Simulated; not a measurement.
# Scatterers in a linear Li chain, part 2 of 6

Wanted: T(E), conductance and thermopower of the chain with each of a few defects.

DFT PBE, plane waves, PAW; relaxation of a chain's period (the session's first sound run).

So far. Step 2 (Relaxation of atoms and period): The cell's length comes to 3.011 Å with no moment. That is +26 % against the start, more than a small adjustment.

### 3. The perfect wire

This step: DFT PBE, plane waves, PAW; channels and complex bands of a perfect chain.

At the relaxed period the Bloch states of the perfect chain are found at each energy: those that move forward count the open channels, and those that decay describe how a disturbance dies away inside the wire itself. An energy step of 0.035 eV is under the 0.039 eV that the program asks for its thermal average at 300 K.

The input, input.yaml:

```yaml
crystal:
  lattice:
    - [7.5, 0.0, 0.0]
    - [0.0, 7.5, 0.0]
    - [0.0, 0.0, 3.0114145675]
  atoms:
    - { symbol: Li, position: [0.5, 0.5, 0.0] }
kpoints:
  mp_grid: { grid: [1, 1, 27] }
scf:
  occupations: { method: fermi_dirac, width: 0.05 }
hamiltonian:
  xc: pbe
output:
  transmission:
    e_range: [-2, 2]
    de: 0.035
    kmesh: [1, 1]
    reduced_basis: true
    leads: [[0, 0]]
```

On the command line:

```
> dft run input.yaml --threads 4 --pin off --max-ram 8192MiB --backend cpu --events-out ev --progress --plain --runs-dir out
```

Numbers of over 12 decimals in the logs are rounded to 6 here.

What it wrote:

```text
[...]
Crystal: 1 atoms, lattice volume = 169.392 Å³
Basis set: ecut = 420 eV, 3323 PW (Γ)
Bands: 6, of which v1, the nominal top of the filled ones, is band 2 counted from 1 (1 counted from 0)
Symmetry: 16 space group operations
[...]
k-points: 14 of 27
[...]
SCF iter   1: F=—  HF=-203.727097 eV  |F-HF|=—  |Δ(HF+E_count)|=         —  Δρ=7.01e-4  dr2=6.10e-3  ethr=1.77e-3  ⟨swp⟩=4.6  Hψ=687  notcnv=0
[...]
SCF iter   6: F=-203.726421 eV  HF=-203.726421 eV  |F-HF|=7.43e-10  |Δ(HF+E_count)|=   2.67e-8  Δρ=3.14e-7  dr2=1.17e-10  ethr=1.54e-10  ⟨swp⟩=1.4  Hψ=271  notcnv=0
SCF 1 converged in 6 iterations: F = -203.726421 eV  dr2 = 1.17e-10
[...]
transmission: 4 of 24 steps passed
transmission: 8 of 24 steps passed
[...]
transmission: 24 of 24 steps passed
SCF converged after 6 iterations
Free energy (F): -203.726421 eV
[...]
Internal energy: -203.720566 eV  (E = F + TS)
E sigma→0 (E₀):  -203.723494 eV
Entropy (-TS):   -0.005855 eV (-5.855 meV/atom)
Fermi energy:    -2.786402 eV
[...]
--- Band table (eV; the first three rows and the last of 14) ---
[...]
--- Transmission ---
  basis      : 497 plane waves across, 4 finite elements along
  points     : 1, standing for a mesh of 1 x 1
  filling    : by the input's occupations and mesh, since the crystals that have channels conduct as metals do. If one of these is a semiconductor, that mesh has misplaced its level
  energies   : 115 from -2.000000 to 1.990000 eV about the Fermi level, 0.035000 eV apart; the leads are filled to 0.000000 eV, and channels, transmission and decay are at -0.005000 eV
  crystal 0  : Li1, at the sites [0, 0], period 3.0114 Å: whole cells are its period
    offset         : up to 0.0000 Å between an atom of the period and one for which it stands
    filled         : 8.0 meV over the level at which it is neutral
    channels       : 1.000000e0 a spin
    conductance    : 1.3774e14 S/m² at 300 K; may be off by some 0.0 % by where its bands' edges are placed, 0.0 % from the distance to neutral
```

Run time: 3.4 s. Hardware: 4 threads of Intel Xeon Platinum 8488C (Sapphire Rapids), shared host; peak memory 0.43 GiB.

This step gave:

```
energy at zero smearing                                  : -203.7235 eV
channels at the energy nearest the Fermi level, one spin : 1
conductance of the lead as this run defines it           : 1.0000 G₀
band gap                                                 : 0 eV
```

The open channels of the lead, one spin by energy, zero at the Fermi level:

energy (eV), open channels of the lead, one spin and a bar:
```
    -2.00       0.00 
    -1.90       0.00 
    -1.79       0.00 
    -1.69       0.00 
    -1.58       0.00 
    -1.48       0.00 
    -1.37       0.00 
    -1.23       0.00 
    -1.12       0.00 
    -1.02       0.00 
    -0.92       0.00 
    -0.81       0.00 
    -0.70       1.00 ###############
    -0.60       1.00 ###############
    -0.49       1.00 ###############
    -0.39       1.00 ###############
    -0.28       1.00 ###############
    -0.18       1.00 ###############
    -0.07       1.00 ###############
    -0.01       1.00 ###############
     0.07       1.00 ###############
     0.17       1.00 ###############
     0.28       1.00 ###############
     0.38       1.00 ###############
     0.48       1.00 ###############
     0.59       1.00 ###############
     0.69       1.00 ###############
     0.80       1.00 ###############
     0.91       1.00 ###############
     1.01       1.00 ###############
     1.11       1.00 ###############
     1.22       1.00 ###############
     1.36       1.00 ###############
     1.47       0.00 
     1.57       0.00 
     1.68       0.00 
     1.78       2.00 ##############################
     1.89       2.00 ##############################
     1.99       2.00 ##############################
```

The slowest values at each energy, most degenerate partners merged, listed up to 1.5 1/Å. Im kz of the slowest decaying states against energy, zero at the Fermi level:

| energy (eV) | decay 1 (Å⁻¹) | decay 2 (Å⁻¹) | decay 3 (Å⁻¹) | decay 4 (Å⁻¹) |
| --- | --- | --- | --- | --- |
| -2.0000 | 0.641 | 1.00 | 1.24 | 1.25 |
| -1.7550 | 0.575 | 0.968 | 1.21 | 1.22 |
| -1.5100 | 0.500 | 0.934 | 1.18 | 1.19 |
| -1.2650 | 0.411 | 0.899 | 1.15 | 1.16 |
| -0.9850 | 0.273 | 0.856 | 1.12 | 1.13 |
| -0.7400 | 0.818 | 1.09 | 1.09 | 1.31 |
| -0.4950 | 0.777 | 1.06 | 1.06 | 1.28 |
| -0.2500 | 0.734 | 1.02 | 1.03 | 1.26 |
| -0.0050 | 0.688 | 0.989 | 1.00 | 1.23 |
| 0.2400 | 0.639 | 0.951 | 0.969 | 1.21 |
| 0.4850 | 0.586 | 0.912 | 0.935 | 1.18 |
| 0.7650 | 0.518 | 0.865 | 0.895 | 1.15 |
| 1.0100 | 0.451 | 0.822 | 0.858 | 1.12 |
| 1.2550 | 0.372 | 0.776 | 0.820 | 1.09 |
| 1.5000 | 0.0995 | 0.270 | 0.726 | 0.780 |
| 1.7450 | 0.0843 | 0.161 | 0.673 | 0.737 |

By hand: the program gives 1.3774 × 10^14 S/m² over the cell's cross-section of 56.25 Å² = 5.625 × 10^-19 m², so one cell conducts 7.748 × 10^-5 S. Divided by G0 = 2e²/h = 7.748 × 10^-5 S this is 1.000 G0, a resistance of 12.9 kΩ.

At the computed energy nearest the Fermi level there are 1 channel a spin, and the thermal average gives 1.000 G₀.

### 4. Relaxing the junction, 15 atoms, spin collinear, defect NO placed at the side, top site

This step: DFT PBE, plane waves, PAW; relaxation of a junction in a chain, ends held.

System of this step: linear Li chain, NO placed at the side, top site. The cell holds 15 atoms: 13 Li, 1 N and 1 O. Cell: a = 7.500 Å, b = 7.500 Å, c = 39.148 Å, α = 90.0°, β = 90.0°, γ = 90.0°. Regions: held atoms, 7 atoms (7 Li); free atoms, 8 atoms (6 Li, 1 N and 1 O). Vacuum lies along a and b. The structure's axis is c.

8 atoms at the defect are free to relax, while 7 stay where the perfect chain has them, so that the ends still repeat as a lead.

The input, input.yaml:

```yaml
crystal:
  lattice:
    - [7.5, 0.0, 0.0]
    - [0.0, 7.5, 0.0]
    - [0.0, 0.0, 39.1483893772]
  atoms:
    - { symbol: Li, position: [0.5, 0.5, 0.0] }
    - { symbol: Li, position: [0.5, 0.5, 0.076923077] }
    - { symbol: Li, position: [0.5, 0.5, 0.153846154] }
    - { symbol: Li, position: [0.5, 0.5, 0.230769231] }
    - { symbol: Li, position: [0.5, 0.5, 0.307692308] }
    - { symbol: Li, position: [0.5, 0.5, 0.384615385] }
    - { symbol: Li, position: [0.5, 0.5, 0.461538462] }
    - { symbol: Li, position: [0.5, 0.5, 0.538461538] }
    - { symbol: Li, position: [0.5, 0.5, 0.615384615] }
    - { symbol: Li, position: [0.5, 0.5, 0.692307692] }
    - { symbol: Li, position: [0.5, 0.5, 0.769230769] }
    - { symbol: Li, position: [0.5, 0.5, 0.846153846] }
    - { symbol: Li, position: [0.5, 0.5, 0.923076923] }
    - { symbol: "N", position: [0.5, 0.757373333, 0.461538462], spin: 0.3 }
    - { symbol: O, position: [0.5, 0.913373333, 0.474310379], spin: 0.3 }
magnetization:
  spin_polarized: true
kpoints:
  mp_grid: { grid: [1, 1, 2] }
scf:
  occupations: { method: fermi_dirac, width: 0.05 }
hamiltonian:
  xc: pbe
relax:
  constraints: [{ sites: [0, 1, 2, 3, 10, 11, 12] }]
  f_tol: 0.03
  max_steps: 40
```

What it wrote:

```text
[...]
Crystal: 15 atoms, lattice volume = 2202.097 Å³
Basis set: ecut = 420 eV, 43163 PW (Γ), exchange–correlation on 108×108×540 points (8 copies of the dense FFT grid, shifted against one another)
Bands: 41, of which v1, the nominal top of the filled ones, is band 25 counted from 1 (24 counted from 0)
Symmetry: 2 space group operations
[...]
k-points: 2
[...]
Starting moments: Σ|m| = 0.6 μB on 2 of 15 sites
[...]
SCF iter   1: F=—  HF=-3603.011468 eV  |F-HF|=—  |Δ(HF+E_count)|=         —  Δρ=1.70e-2 (↑1.29e-2 ↓1.70e-2)  dr2=6.13e1  dr2_m=1.23e-1  M=0.016 μB ∫|m|=0.090 μB  β_m=0.30  ethr=3.10e-3  ⟨swp⟩=21.2  Hψ=1268  notcnv=0  defer=1
[...]
SCF iter   2: F=—  HF=-3600.164281 eV  |F-HF|=—  |Δ(HF+E_count)|=    2.85e0  Δρ=1.38e-2 (↑1.38e-2 ↓1.09e-2)  dr2=4.24e1  dr2_m=6.43e-2  M=0.014 μB ∫|m|=0.060 μB  β_m=0.30  ethr=3.10e-3  ⟨swp⟩=4.8  Hψ=403  notcnv=0  defer=13
[...]
spin=Collinear: Resta preconditioning applied to the charge; magnetization (m = ρ↑ − ρ↓) channel mixes plain (no charge-response kernel on spin).
SCF iter   3: F=—  HF=-3597.300932 eV  |F-HF|=—  |Δ(HF+E_count)|=    2.86e0  Δρ=5.24e-3 (↑5.24e-3 ↓4.88e-3)  dr2=9.13e0  dr2_m=1.80e-1  M=0.809 μB ∫|m|=0.881 μB  β_m=1.00  ethr=3.10e-3  ⟨swp⟩=4.0  Hψ=372  notcnv=0  defer=10
[...]
SCF iter  24: F=-3597.932721 eV  HF=-3597.932731 eV  |F-HF|=1.00e-5  |Δ(HF+E_count)|=   1.34e-5  Δρ=6.95e-6 (↑5.82e-6 ↓6.95e-6)  dr2=4.48e-6  dr2_m=2.99e-7  M=2.000 μB ∫|m|=8.737 μB  ethr=4.50e-8  ⟨swp⟩=4.0  Hψ=368  notcnv=0
at 1 of the mixer's solves, the last at iteration 14, it left a direction of its history that read negative out of its fit and stepped the other way along it
SCF 1 converged in 24 iterations: F = -3597.932721 eV  dr2 = 4.48e-6
[...]
relax step   1: F+E_penalty+E_count = -3597.93272137 eV  Δ(F+E_penalty+E_count) = +0.000e0 eV  max|allowed force component| = 3.381e0 eV/Å  Δτ_max = 0.0000 Å  (24 SCF iters, dr2 threshold 2.25e-5 eV, accepted)
[...]
Starting moments: Σ|m| = 0.6 μB on 2 of 15 sites; this step starts from the density that it was given
[...]
SCF iter   8: F=-3598.174891 eV  HF=-3598.174886 eV  |F-HF|=4.48e-6  |Δ(HF+E_count)|=   3.29e-5  Δρ=4.80e-6 (↑4.80e-6 ↓3.52e-6)  dr2=2.66e-6  dr2_m=2.04e-7  M=2.000 μB ∫|m|=8.683 μB  ethr=5.22e-8  ⟨swp⟩=2.8  Hψ=422  notcnv=0
SCF 2 converged in 8 iterations: F = -3598.174891 eV  dr2 = 2.66e-6
[...]
relax step   2: F+E_penalty+E_count = -3598.17489072 eV  Δ(F+E_penalty+E_count) = -2.422e-1 eV  max|allowed force component| = 1.949e0 eV/Å  Δτ_max = 0.1700 Å  (8 SCF iters, dr2 threshold 1.00e-4 eV, accepted)
[...]
SCF iter   7: F=-3598.345804 eV  HF=-3598.345788 eV  |F-HF|=1.55e-5  |Δ(HF+E_count)|=   8.75e-5  Δρ=2.04e-5 (↑2.04e-5 ↓1.31e-5)  dr2=4.11e-5  dr2_m=3.14e-6  M=1.999 μB ∫|m|=8.604 μB  ethr=2.00e-7  ⟨swp⟩=3.0  Hψ=508  notcnv=0
SCF 3 converged in 7 iterations: F = -3598.345804 eV  dr2 = 4.11e-5
relax step   3: F+E_penalty+E_count = -3598.34580353 eV  Δ(F+E_penalty+E_count) = -1.709e-1 eV  max|allowed force component| = 6.915e-1 eV/Å  Δτ_max = 0.1940 Å  (7 SCF iters, dr2 threshold 1.00e-4 eV, accepted)
[... from here on, the SCF cycles and remarks between the steps are left out ...]
relax step   4: F+E_penalty+E_count = -3598.46762141 eV  Δ(F+E_penalty+E_count) = -1.218e-1 eV  max|allowed force component| = 1.237e0 eV/Å  Δτ_max = 0.1937 Å  (7 SCF iters, dr2 threshold 6.02e-5 eV, accepted)
relax step   5: F+E_penalty+E_count = -3598.61942733 eV  Δ(F+E_penalty+E_count) = -1.518e-1 eV  max|allowed force component| = 1.178e0 eV/Å  Δτ_max = 0.1914 Å  (7 SCF iters, dr2 threshold 1.00e-4 eV, accepted)
relax step   6: F+E_penalty+E_count = -3598.80860744 eV  Δ(F+E_penalty+E_count) = -1.892e-1 eV  max|allowed force component| = 2.965e-1 eV/Å  Δτ_max = 0.1995 Å  (7 SCF iters, dr2 threshold 1.00e-4 eV, accepted)
relax step   7: F+E_penalty+E_count = -3598.92281063 eV  Δ(F+E_penalty+E_count) = -1.142e-1 eV  max|allowed force component| = 5.302e-1 eV/Å  Δτ_max = 0.1948 Å  (9 SCF iters, dr2 threshold 5.57e-6 eV, accepted)
relax step   8: F+E_penalty+E_count = -3599.06120390 eV  Δ(F+E_penalty+E_count) = -1.384e-1 eV  max|allowed force component| = 3.712e-1 eV/Å  Δτ_max = 0.1942 Å  (8 SCF iters, dr2 threshold 1.78e-5 eV, accepted)
relax step   9: F+E_penalty+E_count = -3599.19345255 eV  Δ(F+E_penalty+E_count) = -1.322e-1 eV  max|allowed force component| = 6.377e-1 eV/Å  Δτ_max = 0.1946 Å  (8 SCF iters, dr2 threshold 6.75e-5 eV, accepted)
relax step  10: F+E_penalty+E_count = -3599.24675063 eV  Δ(F+E_penalty+E_count) = -5.330e-2 eV  max|allowed force component| = 6.304e-1 eV/Å  Δτ_max = 0.1944 Å  (8 SCF iters, dr2 threshold 1.00e-4 eV, accepted)
relax step  11: F+E_penalty+E_count = -3599.28324259 eV  Δ(F+E_penalty+E_count) = -3.649e-2 eV  max|allowed force component| = 1.179e0 eV/Å  Δτ_max = 0.1938 Å  (7 SCF iters, dr2 threshold 1.00e-4 eV, accepted)
relax step  12: F+E_penalty+E_count = -3599.32507281 eV  Δ(F+E_penalty+E_count) = -4.183e-2 eV  max|allowed force component| = 1.160e-1 eV/Å  Δτ_max = 0.1906 Å  (7 SCF iters, dr2 threshold 1.00e-4 eV, accepted)
relax step  13: F+E_penalty+E_count = -3599.35483944 eV  Δ(F+E_penalty+E_count) = -2.977e-2 eV  max|allowed force component| = 1.319e-1 eV/Å  Δτ_max = 0.2000 Å  (11 SCF iters, accepted)
relax step  14: F+E_penalty+E_count = -3599.38327064 eV  Δ(F+E_penalty+E_count) = -2.843e-2 eV  max|allowed force component| = 1.532e-1 eV/Å  Δτ_max = 0.1943 Å  (9 SCF iters, dr2 threshold 1.09e-6 eV, accepted)
relax step  15: F+E_penalty+E_count = -3599.40387435 eV  Δ(F+E_penalty+E_count) = -2.060e-2 eV  max|allowed force component| = 2.225e-1 eV/Å  Δτ_max = 0.1974 Å  (7 SCF iters, dr2 threshold 2.35e-5 eV, accepted)
relax step  16: F+E_penalty+E_count = -3599.43012567 eV  Δ(F+E_penalty+E_count) = -2.625e-2 eV  max|allowed force component| = 2.563e-1 eV/Å  Δτ_max = 0.1996 Å  (7 SCF iters, dr2 threshold 4.95e-5 eV, accepted)
relax step  17: F+E_penalty+E_count = -3599.45100855 eV  Δ(F+E_penalty+E_count) = -2.088e-2 eV  max|allowed force component| = 2.932e-1 eV/Å  Δτ_max = 0.1950 Å  (7 SCF iters, dr2 threshold 6.57e-5 eV, accepted)
relax step  18: F+E_penalty+E_count = -3599.47363053 eV  Δ(F+E_penalty+E_count) = -2.262e-2 eV  max|allowed force component| = 4.165e-1 eV/Å  Δτ_max = 0.1989 Å  (7 SCF iters, dr2 threshold 8.60e-5 eV, accepted)
relax step  19: F+E_penalty+E_count = -3599.49835138 eV  Δ(F+E_penalty+E_count) = -2.472e-2 eV  max|allowed force component| = 6.410e-1 eV/Å  Δτ_max = 0.1950 Å  (7 SCF iters, dr2 threshold 1.00e-4 eV, accepted)
relax step  20: F+E_penalty+E_count = -3599.52441642 eV  Δ(F+E_penalty+E_count) = -2.607e-2 eV  max|allowed force component| = 1.019e0 eV/Å  Δτ_max = 0.1952 Å  (7 SCF iters, dr2 threshold 1.00e-4 eV, accepted)
relax step  21: F+E_penalty+E_count = -3599.54882394 eV  Δ(F+E_penalty+E_count) = -2.441e-2 eV  max|allowed force component| = 1.709e0 eV/Å  Δτ_max = 0.1947 Å  (7 SCF iters, dr2 threshold 1.00e-4 eV, accepted)
relax step  22: F+E_penalty+E_count = -3599.57028234 eV  Δ(F+E_penalty+E_count) = -2.146e-2 eV  max|allowed force component| = 1.734e0 eV/Å  Δτ_max = 0.1918 Å  (7 SCF iters, dr2 threshold 1.00e-4 eV, accepted)
relax step  23: F+E_penalty+E_count = -3599.54696451 eV  Δ(F+E_penalty+E_count) = +2.332e-2 eV  max|allowed force component| = 4.395e0 eV/Å  Δτ_max = 0.2000 Å  (8 SCF iters, dr2 threshold 1.00e-4 eV, rejected (line search))
relax step  24: F+E_penalty+E_count = -3599.64985861 eV  Δ(F+E_penalty+E_count) = -7.958e-2 eV  max|allowed force component| = 4.109e-1 eV/Å  Δτ_max = 0.0973 Å  (9 SCF iters, accepted)
relax step  25: F+E_penalty+E_count = -3599.67312199 eV  Δ(F+E_penalty+E_count) = -2.326e-2 eV  max|allowed force component| = 1.437e-1 eV/Å  Δτ_max = 0.0964 Å  (7 SCF iters, dr2 threshold 1.06e-5 eV, accepted)
relax step  26: F+E_penalty+E_count = -3599.69273828 eV  Δ(F+E_penalty+E_count) = -1.962e-2 eV  max|allowed force component| = 1.935e-1 eV/Å  Δτ_max = 0.1438 Å  (8 SCF iters, dr2 threshold 1.29e-6 eV, accepted)
relax step  27: F+E_penalty+E_count = -3599.70489030 eV  Δ(F+E_penalty+E_count) = -1.215e-2 eV  max|allowed force component| = 5.906e-1 eV/Å  Δτ_max = 0.1953 Å  (7 SCF iters, dr2 threshold 4.58e-6 eV, accepted)
relax step  28: F+E_penalty+E_count = -3599.71828041 eV  Δ(F+E_penalty+E_count) = -1.339e-2 eV  max|allowed force component| = 2.475e-1 eV/Å  Δτ_max = 0.1952 Å  (6 SCF iters, dr2 threshold 1.00e-4 eV, accepted)
relax step  29: F+E_penalty+E_count = -3599.72901108 eV  Δ(F+E_penalty+E_count) = -1.073e-2 eV  max|allowed force component| = 5.139e-2 eV/Å  Δτ_max = 0.1944 Å  (7 SCF iters, dr2 threshold 1.08e-5 eV, accepted)
relax step  30: F+E_penalty+E_count = -3599.73749861 eV  Δ(F+E_penalty+E_count) = -8.488e-3 eV  max|allowed force component| = 7.831e-2 eV/Å  Δτ_max = 0.1950 Å  (9 SCF iters, accepted)
relax step  31: F+E_penalty+E_count = -3599.74490566 eV  Δ(F+E_penalty+E_count) = -7.407e-3 eV  max|allowed force component| = 2.405e-2 eV/Å  Δτ_max = 0.1938 Å  (9 SCF iters, accepted)
relax step  32: F+E_penalty+E_count = -3599.74710124 eV  Δ(F+E_penalty+E_count) = -2.196e-3 eV  max|allowed force component| = 1.461e-2 eV/Å  Δτ_max = 0.1800 Å  (10 SCF iters, accepted)
relax step  33: F+E_penalty+E_count = -3599.74783833 eV  Δ(F+E_penalty+E_count) = -7.371e-4 eV  max|allowed force component| = 1.340e-2 eV/Å  Δτ_max = 0.0638 Å  (8 SCF iters, accepted)
SCF iter   1: F=—  HF=-3599.744671 eV  |F-HF|=—  |Δ(HF+E_count)|=         —  Δρ=5.49e-4 (↑5.49e-4 ↓3.80e-4)  dr2=4.01e-3  dr2_m=3.21e-3  M=1.999 μB ∫|m|=7.899 μB  β_m=0.30  ethr=5.64e-5  ⟨swp⟩=3.0  Hψ=361  notcnv=0  defer=7
[...]
SCF iter   8: F=-3599.748215 eV  HF=-3599.748214 eV  |F-HF|=3.68e-8  |Δ(HF+E_count)|=   3.22e-7  Δρ=4.77e-7 (↑4.77e-7 ↓3.64e-7)  dr2=1.47e-8  dr2_m=2.44e-9  M=1.999 μB ∫|m|=7.901 μB  ethr=1.94e-10  ⟨swp⟩=3.0  Hψ=453  notcnv=0
SCF 34 converged in 8 iterations: F = -3599.748215 eV  dr2 = 1.47e-8
relax step  34: F+E_penalty+E_count = -3599.74821453 eV  Δ(F+E_penalty+E_count) = -3.762e-4 eV  max|allowed force component| = 1.181e-2 eV/Å  Δτ_max = 0.0389 Å  (8 SCF iters, accepted)
NSCF: frozen V_eff on 2 k-points
the band table was solved once a step of the walk had ended and its energy, with any forces and stress, was formed, with the checks that follow a solve (1079 applications of the Hamiltonian). They found nothing against the state; the energy, forces and stress were not computed again (output.eigenvalues in the input reference)
SCF converged after 8 iterations
Magnetization: 1.9992 μB (25.9996 up, 24.0004 down)
Absolute magnetization: 7.9211 μB (∫|ρ↑−ρ↓|, with the PAW one-centre terms)
[...]
Per-site moments (μB) at R_I (Å): [(-0.00158841, 1.242209), (0.0024407, 1.242209), (0.00657883, 1.242209), (-0.015468, 1.242209), (0.021993, 1.144347), (0.022164, 1.144347), (0.019559, 0.763571), (-0.012379, 0.730264), (-0.022138, 1.364983), (-0.00776004, 1.364983), (0.018571, 1.242209), (-0.00227526, 1.242209), (0.00239377, 1.242209), (0.508840, 0.510863), (0.311101, 0.510863)]
Free energy (F): -3599.748215 eV
[...]
Internal energy: -3599.747759 eV  (E = F + TS)
E sigma→0 (E₀):  -3599.747987 eV
Entropy (-TS):   -0.000455 eV (-0.030 meV/atom)
Fermi energy:    -2.375706 eV
[...]
--- Forces (eV/Å), atoms counted from 1 ---
  atom   1  Li     0.00000000     0.00001724    -0.00011888
  atom   2  Li     0.00000000    -0.00032551    -0.00172331
  atom   3  Li     0.00000000     0.00274755     0.00017079
  atom   4  Li     0.00000000     0.00362936     0.16789538
  atom   5  Li     0.00000000    -0.00032580    -0.00023015
  atom   6  Li     0.00000000    -0.00209040    -0.00031501
  atom   7  Li     0.00000000    -0.00742820     0.00174264
  atom   8  Li     0.00000000    -0.00395059    -0.00356455
  atom   9  Li     0.00000000    -0.00091287     0.00049014
  atom  10  Li     0.00000000    -0.00051223     0.00072655
  atom  11  Li     0.00000000     0.00383117    -0.16226159
  atom  12  Li     0.00000000     0.00096224    -0.00619239
  atom  13  Li     0.00000000    -0.00015448     0.00141936
  atom  14  N      0.00000000     0.00330767    -0.00989893
  atom  15  O      0.00000000     0.00131099     0.01180932
  max |Σ_I F_I| component: 1.06e-4 eV/Å
--- Band table (eV) ---
  k-point 0 ↑: bands = [... 21 lower, -3.2921, -3.1972, -3.0885, -2.9992, -2.7581, -1.9116, -1.7642, -1.5480, ... 12 higher]
  k-point 1 ↑: bands = [... 21 lower, -3.2922, -3.1970, -3.0890, -2.9987, -2.7583, -1.9079, -1.7738, -1.5348, ... 12 higher]
  k-point 0 ↓: bands = [... 21 lower, -3.1107, -2.9946, -2.9304, -1.9830, -1.8368, -1.7280, -1.7072, -1.5713, ... 12 higher]
  k-point 1 ↓: bands = [... 21 lower, -3.1120, -2.9927, -2.9315, -1.9807, -1.8418, -1.7280, -1.7072, -1.5645, ... 12 higher]
--- Relaxed structure (34 steps of the walk, 33 accepted, 0 SCFs on fresh bases) ---
  F+E_penalty+E_count = -3599.74821453 eV   max|allowed force component| = 1.181e-2 eV/Å
  atoms:
    - { symbol: Li, position: [0.5, 0.5, 0.0] }
    - { symbol: Li, position: [0.5, 0.5, 0.076923077] }
    - { symbol: Li, position: [0.5, 0.5, 0.153846154] }
    - { symbol: Li, position: [0.5, 0.5, 0.230769231] }
    - { symbol: Li, position: [0.5, 0.338580, 0.313978] }
    - { symbol: Li, position: [0.5, 0.707447, 0.308711] }
    - { symbol: Li, position: [0.5, 0.544832, 0.390665] }
    - { symbol: Li, position: [0.5, 0.544954, 0.514804] }
    - { symbol: Li, position: [0.5, 0.536610, 0.599939] }
    - { symbol: Li, position: [0.5, 0.519654, 0.684402] }
    - { symbol: Li, position: [0.5, 0.5, 0.769231] }
    - { symbol: Li, position: [0.5, 0.5, 0.846154] }
    - { symbol: Li, position: [0.5, 0.5, 0.923077] }
    - { symbol: N, position: [0.5, 0.545569, 0.437949] }
    - { symbol: O, position: [0.5, 0.545541, 0.469583] }
```

Wall time 3.4 min (4 threads); peak memory 2.7 GiB.

(Continued in part 3 of 6.)

[Logs are printed without paths, hosts, clocks, repeated set-up lines and the standing remarks that a program may print on its own settings, such as how far it seeks lower states.]

[Hosts, paths, dates, database ids (printed as entryN), source tags and the programs' standing remarks are cut or masked in the printed files.]
